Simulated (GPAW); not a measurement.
# 2H-NbSTe monolayer: dipole along the normal against field, fitted and tested on a withheld row

System: 2H-NbSTe monolayer, 1 Te, 1 Nb and 1 S in the cell. Cell as run: a = 3.525, b = 3.525, c = 19.356 Å, angles 90.0, 90.0, 120.0°, 3 atoms. From the study “Screening of a field by 2H-NbSTe monolayer”.

Method: GPAW, PAW setups; layer in a repeated cell with vacuum, relaxation of atoms and in-plane cell; induced dipole against applied field (GPAW 26.7.0). Settings shared by all rows: cutoff 400 eV. The relaxation of atoms and cell ran in a fully periodic cell without the dipole layer, so the atoms of this polar layer felt a small spurious field. The cell holds an odd number of electrons, so without spin polarisation it must come out metallic and without a moment, whatever its true state. The layer's cell and atoms come from the relaxation; spin-orbit coupling and temperature are left out.

Computed values, one withheld:

| field (V/Å) | dipole along the normal (e·Å) |
| --- | --- |
| -0.2 | -0.1031 |
| -0.1 | -0.0697 |
| -0.05 | -0.0530 |
| 0 | -0.0365 |
| 0.05 | -0.0195 |
| 0.1 | ? |
| 0.2 | 0.0308 |
| 0.3 | 0.0644 |

Choose a law, fit it, and give the withheld dipole along the normal (field = 0.1 V/Å).

**Law.** In a weak field the induced dipole is proportional to the field, so the points should lie on a straight line whose intercept is the permanent dipole. In symbols, p = c0 + c1 F, with dipole along the normal in e·Å.

**Fit.** Least squares on 7 rows: the means are 0.0285714 for F and -0.0266571 for the value; the sums about the means are Sxx = 0.179286 and Sxy = 0.0600764. So c1 = Sxy/Sxx = 0.335088 and c0 = -0.0266571 − c1 × 0.0285714 = -0.036231.

| field (V/Å) | computed | fit | computed − fit |
| --- | --- | --- | --- |
| -0.2 | -0.1031 | -0.10325 | 0.00015 |
| -0.1 | -0.0697 | -0.06974 | 0.00004 |
| -0.05 | -0.0530 | -0.05299 | -0.00001 |
| 0 | -0.0365 | -0.03623 | -0.00027 |
| 0.05 | -0.0195 | -0.01948 | -0.00002 |
| 0.2 | 0.0308 | 0.03079 | 0.00001 |
| 0.3 | 0.0644 | 0.06430 | 0.00010 |

The slope, 0.335 e Å²/V, is the response of the cell; times 14.40 eV Å it is a polarisability volume α of 4.83 Å³. Over the cell's area of 10.76 Å², 4πα/A = 5.64 Å, which in a slab model is d (1 − 1/ε).

**Prediction.** At field = 0.1 V/Å the law predicts -0.00272 e·Å. The computed value is -0.0027 e·Å, within one unit of its last digit of the prediction. The row lies between fitted rows, so this is an interpolation. The miss is of the size of the rounding of the printed values.

Wall times in the study that this comes from, which may hold more runs than are used here (GPAW, whole script, PBE, NbTeS, 3 atoms, k-mesh 9×9, cutoff 400 eV): 8 runs, 24 to 73 s each, on 1 thread of Arm Neoverse V1, shared host.

[Hosts, paths, dates, database ids (printed as entryN), source tags and the programs' standing remarks are cut or masked in the printed files.]
